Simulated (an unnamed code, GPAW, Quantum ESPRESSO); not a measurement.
# Effective band structure of SrMgAl4Si4 (Mg on 50 % of the Sr sites, one arrangement), part 6 of 8

Aim: the bands of SrMgAl4Si4 (Mg on 50 % of the Sr sites, one arrangement) unfolded onto the small cell's zone, to see what the second element does to them.

unnamed code, Quantum ESPRESSO 7.5 and GPAW 26.7.0; DFT, PBEsol, plane-wave PAW, default files, scalar-relativistic (the session's first sound run).

So far. Step 3 (Unfolding onto the small cell): The largest force component on a free atom is 0.008 eV/Å, so the atoms are at rest for these settings too. At the Fermi level the DOS is 3.10 states/eV a cell, and on the broadened curves Si 3p holds 52 % of the total there. Step 4 (The same cell in Quantum ESPRESSO): The run ends at a pressure of 0.25 GPa, with forces up to 0.016 eV/Å.

The structure was built from a prototype and need not be the compound's stable phase.

### 6. Quantum ESPRESSO: bands

Level of this step: DFT, PBEsol, plane waves, ultrasoft GBRV pseudopotentials, scalar-relativistic (Quantum ESPRESSO).

The bands are solved at chosen points on the fixed potential, and their plane-wave coefficients give each state's weight in the small cell's zone.

Input file bands.in:

```
&control
  calculation = 'bands'
  prefix = 'pes'
  outdir = './tmp'
  pseudo_dir = './pp'
  verbosity = 'high'
/
&system
  ibrav = 0
  nat = 20
  ntyp = 4
  ecutwfc = 40.0
  ecutrho = 200.0
  occupations = 'smearing'
  nbnd = 70
  smearing = 'fd'
  degauss = 0.00367
/
&electrons
  conv_thr = 1.2e-07
  mixing_beta = 0.5
  electron_maxstep = 120
  diago_full_acc = .true.
/
ATOMIC_SPECIES
Mg 24.3050 mg_pbesol_v1.4.uspp.F.UPF
Sr 87.6200 sr_pbesol_v1.uspp.F.UPF
Si 28.0850 si_pbesol_v1.uspp.F.UPF
Al 26.9815 al_pbesol_v1.uspp.F.UPF
CELL_PARAMETERS angstrom
 -4.123504769 0.000000000 6.964370229
 -4.123504769 0.000000000 -6.964370229
 4.123504769 -7.142119765 0.000000000
ATOMIC_POSITIONS crystal
Mg 0.500000000 0.500000000 0.500000000
Sr 0.500000000 0.500000000 -0.000000000
Sr 0.000000000 -0.000000000 0.500000000
Mg 0.000000000 -0.000000000 -0.000000000
Si 0.459798406 0.198486437 0.170915739
Si 0.467270893 0.210971174 0.660731597
Si 0.967270893 0.710971174 0.160731597
Si 0.959798406 0.698486437 0.670915739
Si 0.532729107 0.789028826 0.339268403
Si 0.540201594 0.801513563 0.829084261
Si 0.040201594 0.301513563 0.329084261
Si 0.032729107 0.289028826 0.839268403
Al 0.649482721 0.014908513 0.167696247
Al 0.646100362 0.022025535 0.665936671
Al 0.146100362 0.522025535 0.165936671
Al 0.149482721 0.514908513 0.667696247
Al 0.353899638 0.977974465 0.334063329
Al 0.350517279 0.985091487 0.832303753
Al 0.850517279 0.485091487 0.332303753
Al 0.853899638 0.477974465 0.834063329
K_POINTS crystal
44
 0.00000000 0.00000000 0.00000000 1
 -0.05000000 -0.05000000 0.00000000 1
 -0.10000000 -0.10000000 0.00000000 1
 -0.15000000 -0.15000000 0.00000000 1
 -0.20000000 -0.20000000 0.00000000 1
 -0.25000000 -0.25000000 0.00000000 1
 ! [... 36 more points ...]
 0.13888917 0.13888917 0.44444500 1
 0.16666700 0.16666700 0.33333400 1
```

Command:

```bash
$ OMP_NUM_THREADS=1 mpirun -n 8 pw.x -nk 8 -in bands.in > bands.out
```

The program printed:

```text
[banner, memory and clock lines left out]
Program PWSCF v.7.5 starts

          URL

     Atomic positions and unit cell read from directory:
     ./tmp/pes.save/

     Found identity + ( -0.5000 -0.5000 -0.5000) symmetry
     This is a supercell, fractional translations are disabled
     Message from routine setup:
     using ibrav=0 with symmetry is DISCOURAGED, use correct ibrav instead

     G-vector sticks info

     bravais-lattice index     =            0
     lattice parameter (alat)  =      15.2946  a.u.
     unit-cell volume          =    2768.2294 (a.u.)^3
     number of atoms/cell      =           20
     number of atomic types    =            4
     number of electrons       =        96.00
     number of Kohn-Sham states=           70
     kinetic-energy cutoff     =      40.0000  Ry
     charge density cutoff     =     200.0000  Ry
     Exchange-correlation= SLA  PW   PSX  PSC
                           (   1   4  10   8   0   0   0)

     celldm(1)=  15.294615  celldm(2)=   0.000000  celldm(3)=   0.000000
     celldm(4)=   0.000000  celldm(5)=   0.000000  celldm(6)=   0.000000

     crystal axes: (cart. coord. in units of alat)
               a(1) = (  -0.509480   0.000000   0.860483 )
               a(2) = (  -0.509480   0.000000  -0.860483 )
               a(3) = (   0.509480  -0.882445   0.000000 )

     reciprocal axes: (cart. coord. in units 2 pi/alat)
               b(1) = ( -0.981394 -0.566608  0.581069 )
               b(2) = ( -0.981394 -0.566608 -0.581069 )
               b(3) = ( -0.000000 -1.133216  0.000000 )

     PseudoPot. # 1 for Mg read from file:
     ./pp/mg_pbesol_v1.4.uspp.F.UPF
     Pseudo is Ultrasoft, Zval = 10.0
     Generated by new atomic code, or converted to UPF format
     Using radial grid of  821 points,  7 beta functions with:
                l(1) =   0
                l(2) =   0
                l(3) =   0
                l(4) =   1
                l(5) =   1
                l(6) =   2
                l(7) =   2
     Q(r) pseudized with  8 coefficients,  rinner =    1.200   1.200   1.200
                                                       1.200   1.200

     PseudoPot. # 2 for Sr read from file:
     ./pp/sr_pbesol_v1.uspp.F.UPF
     Pseudo is Ultrasoft + core correction, Zval = 10.0
     Generated by new atomic code, or converted to UPF format
     Using radial grid of  883 points,  6 beta functions with:
                l(1) =   0
                l(2) =   0
                l(3) =   1
                l(4) =   1
                l(5) =   2
                l(6) =   2
     Q(r) pseudized with  6 coefficients,  rinner =    1.400   1.400   1.400
                                                       1.400   1.400

     PseudoPot. # 3 for Si read from file:
     ./pp/si_pbesol_v1.uspp.F.UPF
     Pseudo is Ultrasoft + core correction, Zval =  4.0
     Generated by new atomic code, or converted to UPF format
     Using radial grid of  899 points,  6 beta functions with:
                l(1) =   0
                l(2) =   0
                l(3) =   1
                l(4) =   1
                l(5) =   2
                l(6) =   2
     Q(r) pseudized with  8 coefficients,  rinner =    0.900   0.900   0.900
                                                       0.900   0.900

     PseudoPot. # 4 for Al read from file:
     ./pp/al_pbesol_v1.uspp.F.UPF
     Pseudo is Ultrasoft + core correction, Zval =  3.0
     Generated by new atomic code, or converted to UPF format
     Using radial grid of  893 points,  3 beta functions with:
                l(1) =   0
                l(2) =   1
                l(3) =   2
     Q(r) pseudized with  8 coefficients,  rinner =    0.900   0.900   0.900
                                                       0.900   0.900

     atomic species   valence    mass     pseudopotential
     Mg               10.00    24.30500     Mg( 1.00)
     Sr               10.00    87.62000     Sr( 1.00)
     Si                4.00    28.08500     Si( 1.00)
     Al                3.00    26.98150     Al( 1.00)

      2 Sym. Ops., with inversion, found

                                    s                        frac. trans.

      isym =  1     identity

 cryst.   s( 1) = (     1          0          0      )
                  (     0          1          0      )
                  (     0          0          1      )

 cart.    s( 1) = (  1.0000000  0.0000000  0.0000000 )
                  (  0.0000000  1.0000000  0.0000000 )
                  (  0.0000000  0.0000000  1.0000000 )

      isym =  2     inversion

 cryst.   s( 2) = (    -1          0          0      )
                  (     0         -1          0      )
                  (     0          0         -1      )

 cart.    s( 2) = ( -1.0000000 -0.0000000 -0.0000000 )
                  (  0.0000000 -1.0000000  0.0000000 )
                  ( -0.0000000 -0.0000000 -1.0000000 )

   Cartesian axes

     site n.     atom                  positions (alat units)
         1        Mg     tau(   1) = (  -0.2547398  -0.4412223   0.0000000  )
         2        Sr     tau(   2) = (  -0.5094796   0.0000000   0.0000000  )
         3        Sr     tau(   3) = (   0.2547398  -0.4412223   0.0000000  )
         4        Mg     tau(   4) = (   0.0000000   0.0000000   0.0000000  )
         5        Si     tau(   5) = (  -0.2483046  -0.1508237   0.2248544  )
         6        Si     tau(   6) = (  -0.0089212  -0.5830590   0.2205415  )
         7        Si     tau(   7) = (  -0.7731406  -0.1418367   0.2205415  )
         8        Si     tau(   8) = (  -0.5030444  -0.5920460   0.2248544  )
         9        Si     tau(   9) = (  -0.5005584  -0.2993856  -0.2205415  )
        10        Si     tau(  10) = (  -0.2611750  -0.7316209  -0.2248544  )
        11        Si     tau(  11) = (  -0.0064352  -0.2903986  -0.2248544  )
        12        Si     tau(  12) = (   0.2636610  -0.7406078  -0.2205415  )
        13        Al     tau(  13) = (  -0.2530560  -0.1479826   0.5460401  )
        14        Al     tau(  14) = (  -0.0011154  -0.5876522   0.5370056  )
        15        Al     tau(  15) = (  -0.2558552  -0.1464299  -0.3234771  )
        16        Al     tau(  16) = (   0.0016838  -0.5892049  -0.3144426  )
        17        Al     tau(  17) = (  -0.5083642  -0.2947924  -0.5370056  )
        18        Al     tau(  18) = (  -0.2564236  -0.7344619  -0.5460401  )
        19        Al     tau(  19) = (  -0.5111634  -0.2932396   0.3144426  )
        20        Al     tau(  20) = (  -0.2536244  -0.7360147   0.3234771  )

   Crystallographic axes

     site n.     atom                  positions (cryst. coord.)
         1        Mg     tau(   1) = (  0.5000000  0.5000000  0.5000000  )
[...]

     The potential is recalculated from file :
     ./tmp/pes.save/charge-density

     negative rho (up, down):  1.350E-01 0.000E+00
     Starting wfcs are  100 randomized atomic wfcs

     Band Structure Calculation
     Davidson diagonalization with overlap

     Computing kpt #:     1  of     6 on this pool

     Computing kpt #:     2  of     6 on this pool

     Computing kpt #:     3  of     6 on this pool

     Computing kpt #:     4  of     6 on this pool

     Computing kpt #:     5  of     6 on this pool

     Computing kpt #:     6  of     6 on this pool

     ethr =  1.25E-10,  avg # of iterations = 62.2

     End of band structure calculation

          k =-0.0000-0.0000 0.0000 ( 11855 PWs)   bands (ev):

   -69.4259 -69.4259 -36.3827 -36.3826 -36.3794 -36.3788 -36.3718 -36.3718
   -27.8972 -27.8874 -10.1976 -10.1549 -10.1053 -10.1003 -10.0709  -9.9670
    -3.8317  -1.8612  -1.8535  -1.8525  -1.5276  -0.9678  -0.8592  -0.8108
     0.9895   0.9898   1.0215   1.1074   1.3994   1.7112   2.2235   3.6937
     4.2480   4.2818   4.3449   4.4032   4.5546   4.5945   5.5537   5.5697
     5.6384   5.6826   5.7242   5.8258   5.8544   6.4856   6.7180   7.1150
     7.1443   7.2623   7.3096   7.4830   7.6091   7.7235   7.8563   7.9680
     8.0086   8.1418   8.9789   9.2187   9.2244   9.3763   9.3833   9.4848
     9.5986  10.0894  10.3050  10.5033  10.5245  10.8709

          k = 0.0981 0.0567 0.0000 ( 11846 PWs)   bands (ev):

   -69.4259 -69.4259 -36.3827 -36.3826 -36.3794 -36.3788 -36.3718 -36.3718
   -27.8969 -27.8876 -10.1922 -10.1537 -10.1065 -10.0997 -10.0717  -9.9729
    -3.8048  -1.9844  -1.8662  -1.8463  -1.5017  -0.9679  -0.8413  -0.8131
     0.9705   0.9828   1.0470   1.1687   1.6012   1.7591   2.2483   3.6508
     4.1113   4.1409   4.2995   4.4734   4.5539   4.5986   5.2124   5.4808
     5.5266   5.5780   5.7362   5.7908   5.8659   6.7088   6.7709   6.9147
     7.0848   7.2569   7.4656   7.6417   7.6545   7.7765   7.8478   8.0131
     8.1954   8.2869   9.0088   9.3369   9.3574   9.3663   9.3750   9.5300
     9.6823  10.1504  10.2575  10.4342  10.6053  10.8119

          k = 0.1963 0.1133 0.0000 ( 11823 PWs)   bands (ev):

[...]
9.7867   9.9445  10.2116  10.4841  10.6936  10.8579

          k = 0.2944 0.1700 0.0000 ( 11839 PWs)   bands (ev):

[...]
10.0393  10.2817  10.3026  10.3408  10.7600  10.9507

          k = 0.3926 0.2266 0.0000 ( 11838 PWs)   bands (ev):

[...]
10.3290  10.5607  10.5767  10.7783  10.8954  10.9788

          k = 0.4907 0.2833 0.0000 ( 11830 PWs)   bands (ev):

[...]
10.3895  10.5412  10.7574  10.7885  10.8474  10.9548

          k = 0.5888 0.3400 0.0000 ( 11817 PWs)   bands (ev):

[...]
10.3825  10.5081  10.5433  10.6684  10.9899  11.1708

          k = 0.6870 0.3966-0.0000 ( 11818 PWs)   bands (ev):

[...]
10.3296  10.3617  10.4160  10.6117  10.8427  11.1479

          k = 0.7851 0.4533 0.0000 ( 11822 PWs)   bands (ev):

[...]
10.1419  10.4252  10.5398  10.6798  10.9275  11.3247

          k = 0.8833 0.5099-0.0000 ( 11819 PWs)   bands (ev):

[...]
10.2504  10.5041  10.7177  11.0135  11.0738  11.2977

          k = 0.9814 0.5666 0.0000 ( 11850 PWs)   bands (ev):

[...]
10.3052  10.5251  10.8654  10.9632  11.2194  11.3398

          k = 0.9269 0.6610 0.0000 ( 11819 PWs)   bands (ev):

[...]
10.1180  10.6504  10.7658  11.0878  11.2047  11.2468

          k = 0.8723 0.7555 0.0000 ( 11842 PWs)   bands (ev):

[...]
10.0336  10.5958  10.7651  10.9901  11.1853  11.2413

          k = 0.8178 0.8499 0.0000 ( 11826 PWs)   bands (ev):

[...]
10.3810  10.5607  10.8848  10.9620  11.0266  11.1561

          k = 0.7633 0.9443 0.0000 ( 11809 PWs)   bands (ev):

[...]
10.5842  10.6344  10.7517  10.9961  11.0059  11.2360

          k = 0.7088-0.0944 0.0000 ( 11781 PWs)   bands (ev):

[...]
10.2868  10.4494  10.7032  10.7463  10.8713  11.1606

          k = 0.6543-0.0000 0.0000 ( 11762 PWs)   bands (ev):

[...]
k = 0.5888-0.1133-0.0000 ( 11808 PWs)   bands (ev):

[...]
k = 0.5234-0.2266 0.0000 ( 11831 PWs)   bands (ev):

[...]
k = 0.4580 0.7933-0.0000 ( 11821 PWs)   bands (ev):

[...]
k = 0.3926 0.6799 0.0000 ( 11834 PWs)   bands (ev):

[...]
k = 0.3271 0.5666 0.0000 ( 11842 PWs)   bands (ev):

[...]
k = 0.2617 0.4533 0.0000 ( 11847 PWs)   bands (ev):

[...]
k = 0.1963 0.3400 0.0000 ( 11854 PWs)   bands (ev):

[...]
k = 0.1309 0.2266 0.0000 ( 11853 PWs)   bands (ev):

[...]
k = 0.0654 0.1133 0.0000 ( 11842 PWs)   bands (ev):

[...]
k = 0.0000 0.0000 0.1453 ( 11843 PWs)   bands (ev):

[...]
k = 0.0000 0.0000 0.2905 ( 11870 PWs)   bands (ev):

[...]
k = 0.0000 0.0000 0.4358 ( 11802 PWs)   bands (ev):

[...]
k =-0.8833-0.5099 0.0000 ( 11819 PWs)   bands (ev):

[...]
k =-0.7851-0.4533-0.0000 ( 11822 PWs)   bands (ev):

[...]
k =-0.6870-0.3966 0.0000 ( 11818 PWs)   bands (ev):

[...]
k =-0.5888-0.3400-0.0000 ( 11817 PWs)   bands (ev):

[...]
k =-0.4907-0.2833 0.0000 ( 11830 PWs)   bands (ev):

[...]
k =-0.3926-0.2266-0.0000 ( 11838 PWs)   bands (ev):

[...]
k =-0.2944-0.1700-0.0000 ( 11839 PWs)   bands (ev):

[...]
k =-0.1963-0.1133-0.0000 ( 11823 PWs)   bands (ev):

[...]
9.7867   9.9445  10.2116  10.4841  10.6936  10.8579

          k =-0.0981-0.0567-0.0000 ( 11846 PWs)   bands (ev):

[...]
9.6823  10.1504  10.2575  10.4342  10.6053  10.8119

          k =-0.0545 0.0944-0.0000 ( 11842 PWs)   bands (ev):

[...]
9.6801  10.1963  10.2525  10.4873  10.5583  10.8154

          k =-0.1090 0.1889 0.0000 ( 11839 PWs)   bands (ev):

[...]
9.8276  10.1492  10.3965  10.4268  10.6137  10.7290

          k =-0.1636 0.2833-0.0000 ( 11858 PWs)   bands (ev):

[...]
10.1363  10.1954  10.3606  10.4822  10.6509  10.6569

          k =-0.2181 0.3777-0.0000 ( 11845 PWs)   bands (ev):

[...]
10.1685  10.3935  10.5347  10.6720  10.7490  10.8208

          k =-0.2726-0.6610 0.0000 ( 11837 PWs)   bands (ev):

[...]
10.2113  10.4792  10.5149  10.6074  10.7368  10.9057

          k =-0.3271-0.5666-0.0000 ( 11842 PWs)   bands (ev):

   -69.4259 -69.4259 -36.3827 -36.3826 -36.3793 -36.3790 -36.3718 -36.3718
   -27.8947 -27.8898 -10.1430 -10.1419 -10.1175 -10.0948 -10.0777 -10.0265
    -3.0090  -2.9727  -2.7448  -1.4526  -1.1521  -1.1368  -0.9469  -0.9355
     1.4778   1.4980   2.1396   2.1477   2.3208   2.3585   2.3954   2.5847
     3.1635   3.5268   3.7250   3.8686   4.1024   4.3577   4.4126   4.4490
     5.1364   5.1512   5.2652   5.3444   5.6986   5.7503   6.1348   6.2114
     8.0615   8.1998   8.2642   8.6803   8.8333   8.9366   8.9428   9.0178
     9.2211   9.2840   9.3001   9.4196   9.6354   9.7665   9.8667  10.0246
    10.1012  10.2566  10.5871  10.6533  10.8131  10.9671

     XML data file, pseudopotentials, collected wavefunctions

```

Hardware: 8 MPI ranks of Arm Neoverse V2, shared host.

A(k,E), total over k along the path and E. Zero: Fermi level.

Ten even steps from '0' (0.02 eV⁻¹) to '9' (3.86 eV⁻¹), each cell a mean:
```
557554322235446554434641122221
897433233213644987434533101131
964533431200365389877332111233
232111013101236622343114311322
443101111000011353113421457744
522210011121100145331134564110
774232120000001587642101111000
133532310000014413244332111000
522133321000132246766213455332
334222122112322332213643212334
021434434555223200111354554421
002121343442231100022223223221
001122232102321100023431001212
000112002101412000111122000122
000232333445341000100012100012
112221111463222111000002221234
221013333212100121000000244443
000000100000000000000000011000
000000000000000000000000000000
000011101001210000000000011110
012222333452122100000002222235
221000233212000222100121022321
```
Columns: k along the path (Å⁻¹) from 0 to 4.24 (not evenly spaced); rows upwards: E (eV) from -8.7 to 3.7.

Peaks of A(k,E) at the labelled points: for each region the eleven nearest the zero at most, each over 6 % of that point's highest, and the highest may be left out; weight and spread sum the levels within three half widths or 0.3 eV, so near peaks share levels. Peaks of the spectral function, the first 40 of 62 rows:

```csv
point,weight on,E (eV),A (1/eV),weight near the peak,rms spread of levels (eV)
Γ,total,-8.36,2.025,0.953,0.021
Γ,total,-5.72,1.419,0.651,0.027
Γ,total,-5.12,0.879,0.366,0
Γ,total,-1.26,4.318,2.034,0.031
Γ,total,-0.1,2.45,2.685,0.192
Γ,total,0.3,4.505,3.028,0.222
Γ,total,0.9,2.344,1.758,0.264
Γ,total,1.28,1.71,1.415,0.19
Γ,total,2.64,5.438,3.58,0.134
Γ,total,3.26,2.611,1.76,0.207
M,total,-8.68,2.193,0.999,0.001
M,total,-7.8,2.177,0.997,0.017
M,total,-5.8,2.232,1.07,0.085
M,total,-4.6,2.143,0.965,0
M,total,-3.12,2.208,0.921,0
M,total,-2.48,3.631,1.941,0.091
M,total,-1,2.376,1.088,0.049
M,total,-0.34,2.146,0.93,0
M,total,1.16,1.044,0.586,0.137
M,total,2.44,2.725,1.545,0.075
M,total,3.48,1.992,1.002,0.079
K,total,-5.04,4.423,2.909,0.185
K,total,-4.66,2.651,2.96,0.19
K,total,-3.76,0.433,0.106,0
K,total,-2.9,1.214,1.588,0.17
K,total,-2.5,3.41,2.732,0.227
K,total,-1.38,0.433,0.257,0.213
K,total,0.66,1.42,0.651,0
K,total,1.66,0.429,0.165,0
K,total,2.32,0.286,0.181,0.212
K,total,2.84,0.515,0.355,0.203
K,total,3.4,1.444,1.467,0.198
A,total,-3.56,1.788,0.769,0
A,total,-2.96,1.843,0.882,0.085
A,total,-2.12,0.869,0.334,0.092
A,total,-1.02,4.481,2.061,0.023
A,total,-0.2,4.318,1.966,0.023
A,total,0.72,2.293,0.974,0
A,total,2.1,4.314,3.077,0.184
A,total,3.3,1.9,0.8,0
```

Levels are drawn here with a half width of 0.15 eV, so heights of A(k,E) don't compare between steps with other widths.

[end of part 6 of 8]

[Logs are printed without paths, hosts, clocks, repeated set-up lines and the standing remarks that a program may print on its own settings, such as how far it seeks lower states.]

[Hosts, paths, dates, database ids (printed as entryN), source tags and the programs' standing remarks are cut or masked in the printed files.]

[Maps of the electrostatic potential energy from the unnamed code leave out the sawtooth potential of an applied field or a dipole correction, so their vacuum need not be flat; work functions include it.]
